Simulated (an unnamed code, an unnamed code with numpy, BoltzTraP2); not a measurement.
## Band extrema and thermoelectric coefficients of KYSe2 (invented, chalcopyrite type)

Aim: where do the bands of KYSe2 (invented, chalcopyrite type) have their extrema, how heavy are electrons and holes, and what Seebeck coefficient follows?

Method: DFT PBE, scalar-relativistic, plane waves, PAW, in the unnamed code.

## (1) The structure

The structure is tetragonal, space group I-42d (No. 122). The conventional cell has a = 7.194 Å, b = 7.194 Å, c = 14.388 Å, α = 90.00°, β = 90.00°, γ = 90.00°. Nearest to K lie 4 Se at 3.11 Å. Y has 4 Se at 3.11 Å nearest. Nearest to Se lie 2 Y at 3.11 Å and 2 K at 3.11 Å. Farther neighbours and most contacts between anions are not listed.

## (2) A first look on a coarse mesh

A cheap first run: it tells metal from semiconductor and sets the mesh and the occupations of what follows.

input.yaml

```yaml
crystal:
  lattice:
    - [-3.59689, 3.59689, 7.19378]
    - [3.59689, -3.59689, 7.19378]
    - [3.59689, 3.59689, -7.19378]
  atoms:
    - { symbol: K, position: [0.0, 0.0, 0.0] }
    - { symbol: K, position: [0.75, 0.25, 0.5] }
    - { symbol: "Y", position: [0.5, 0.5, 0.0] }
    - { symbol: "Y", position: [0.25, 0.75, 0.5] }
    - { symbol: Se, position: [0.375, 0.875, 0.0] }
    - { symbol: Se, position: [0.875, 0.375, 0.0] }
    - { symbol: Se, position: [0.125, 0.125, 0.5] }
    - { symbol: Se, position: [0.625, 0.625, 0.5] }
kpoints:
  mp_grid: { grid: [4, 4, 4] }
hamiltonian:
  xc: pbe
scf:
  occupations: { method: gaussian, width: 0.1 }
output:
  forces: true
  stress: true
  eigenvalues: true
```

On the command line:

```
$ dft run input.yaml --threads 4 --pin off --max-ram 9216MiB --backend cpu --events-out ev --progress --plain --runs-dir out
```

Planned after this: rough relaxation; relaxing the structure; tight relaxation; band mesh and path; search between mesh points; effective masses; transport from the interpolated bands; boltzTraP2.

Before running: what should come out for the valence-band maximum?

KYSe2 (invented, chalcopyrite type) has an indirect gap of 2.77 eV at this level, from Γ–S0 at 0.99 to Γ, with conductivity masses of 0.47 mₑ (from the curvature) for electrons and 1.6 mₑ for holes. The conduction valley is nearly isotropic. At 1e20 cm⁻³ and 300 K the power factor over τ is larger for holes, by a factor of 4.4; equal relaxation times are assumed, which favours heavy bands.

| Quantity | Value |
| --- | --- |
| gap | 2.774 eV, indirect |
| valence-band maximum | Γ–S0 at 0.99 |
| conduction-band minimum | Γ |
| electron masses (mₑ) | 0.466, 0.466, 0.488 |
| hole masses (mₑ) | 0.92, 1.95, 4.24 |
| hole valleys | 4 |
| Seebeck coefficient at 300 K, n-type 1e19 cm⁻³ (x, y, z) | -210, -210, -210 µV/K |
| Seebeck coefficient at 300 K, p-type 1e19 cm⁻³ (x, y, z) | 491, 491, 475 µV/K |

BoltzTraP2 and the finer own interpolation differ by 0 µV/K in the median over 32 shared points, 1 at most. Between 1e17 and 1e18 cm⁻³ the Seebeck coefficient of holes falls by 198 µV/K, the (k/e) ln 10 = 198 µV/K a decade of a non-degenerate gas. At 300 K and 1e18 cm⁻³ the holes give a Lorenz number of 1.43e-8 V²/K², against 1.86e-8 for one parabolic band: bands that are flat along one direction or narrow against kT pull it down (1.49e-8 in two dimensions). Semilocal functionals usually give gaps that are too small, and light masses that are too light along with them. Spin–orbit coupling is left out, which can shift and split bands of the heavier elements. The structure was built on a prototype and is not known to exist; its stability against other structures was not tested.

Measured cost of this study's runs, whether or not they are used above (PBE, KYSe2, 8 atoms), all on 4 threads of AMD EPYC 9R45 (Zen 5), shared host:

| program | run | k-mesh | cutoff | dense mesh | runs | wall time |
| --- | --- | --- | --- | --- | --- | --- |
| unnamed code | SCF | 4×4×4 | 420 eV | – | 1 | 2.3 s |
| unnamed code | cell relaxation | 4×4×4 | 420 eV | – | 3 | 4.4 to 26 s each |
| unnamed code | SCF, dense-mesh levels and bands, from a saved state | 4×4×4 | 420 eV | 10×10×10 | 1 | 23 s |
| unnamed code | SCF and states at listed k-points, from a saved state | 4×4×4 | 420 eV | – | 3 | 4.8 to 18 s each |
| BoltzTraP2 | BoltzTraP2 interpolation and integration | – | – | 10×10×10 | 1 | 3.1 s |

[Launcher and loader lines and one remark on files are left out of these logs.]

[Logs are printed without paths, hosts, clocks, repeated set-up lines and the standing remarks that a program may print on its own settings, such as how far it seeks lower states.]

[Hosts, paths, dates, database ids (printed as entryN), source tags and the programs' standing remarks are cut or masked in the printed files.]
